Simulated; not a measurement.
## Zr2COS MXene bilayer, AA: dipole of the cell against applied field, fitted and tested on a withheld row

System: Zr2COS MXene bilayer, AA, 2 S, 4 Zr, 2 C and 2 O in the cell. Cell as run: a = 3.340, b = 3.340, c = 30.586 Å, angles 90.0, 90.0, 120.0°, 10 atoms. From the study “Zr2COS MXene bilayer (AA) in a perpendicular field”.

Method: plane-wave DFT, LDA, built-in PAW; response to a field along the normal, atoms held. The program's warnings: vacuum below Fermi and xc potential rough in thin density. There is no gap over 0.03 eV, with or without the field. The main runs have no spin polarisation; a magnetic state could lie lower and would change these results. Spin-orbit coupling is left out.

Computed values, one withheld:

```tsv
applied field (V/Å)	dipole of the cell (e·Å)
-0.3	-0.1227
-0.1	0.0263
0	?
0.1	0.1738
0.5	0.4725
```

Q: Fit the rows given and predict the dipole of the cell at applied field = 0 V/Å.

**Law.** In a weak field the induced dipole is proportional to the field, so the points should lie on a straight line whose intercept is the permanent dipole. In symbols, p = c0 + c1 F, with dipole of the cell in e·Å.

**Fit.** Least squares on 4 rows: the means are 0.05 for F and 0.137475 for the value; the sums about the means are Sxx = 0.35 and Sxy = 0.260315. So c1 = Sxy/Sxx = 0.743757 and c0 = 0.137475 − c1 × 0.05 = 0.100287.

```tsv
applied field (V/Å)	computed	fit	computed − fit
-0.3	-0.1227	-0.12284	0.00014
-0.1	0.0263	0.02591	0.00039
0.1	0.1738	0.17466	-0.00086
0.5	0.4725	0.47217	0.00033
```

The slope, 0.744 e Å²/V, is the response of the cell; times 14.40 eV Å it is a polarisability volume α of 10.7 Å³. Over the cell's area of 9.663 Å², 4πα/A = 13.9 Å, which in a slab model is d (1 − 1/ε).

**Prediction.** At applied field = 0 V/Å the law predicts 0.10029 e·Å. The computed value is 0.1000 e·Å, 0.00029 below the prediction (0.3 % of it). The row lies between fitted rows, so this is an interpolation. The miss is smaller than the rms residual of the fit, 0.00051.

Measured cost of this study's runs, whether or not they are used above (LDA, Zr2CSO, 10 atoms, k-mesh 18×18×1, cutoff 420 eV), all on 4 threads of Intel Xeon Platinum 8488C (Sapphire Rapids), shared host:

| run | runs | wall time |
| --- | --- | --- |
| SCF, bands and DOS | 2 | 37 to 43 s each |
| SCF and bands | 3 | 22 to 25 s each |

[Logs are printed without paths, hosts, clocks, repeated set-up lines and the standing remarks that a program may print on its own settings, such as how far it seeks lower states.]

[Hosts, paths, dates, database ids (printed as entryN), source tags and the programs' standing remarks are cut or masked in the printed files.]

[Maps of the electrostatic potential energy from the program leave out the sawtooth potential of an applied field or a dipole correction, so their vacuum need not be flat; planar profiles and work functions include it.]
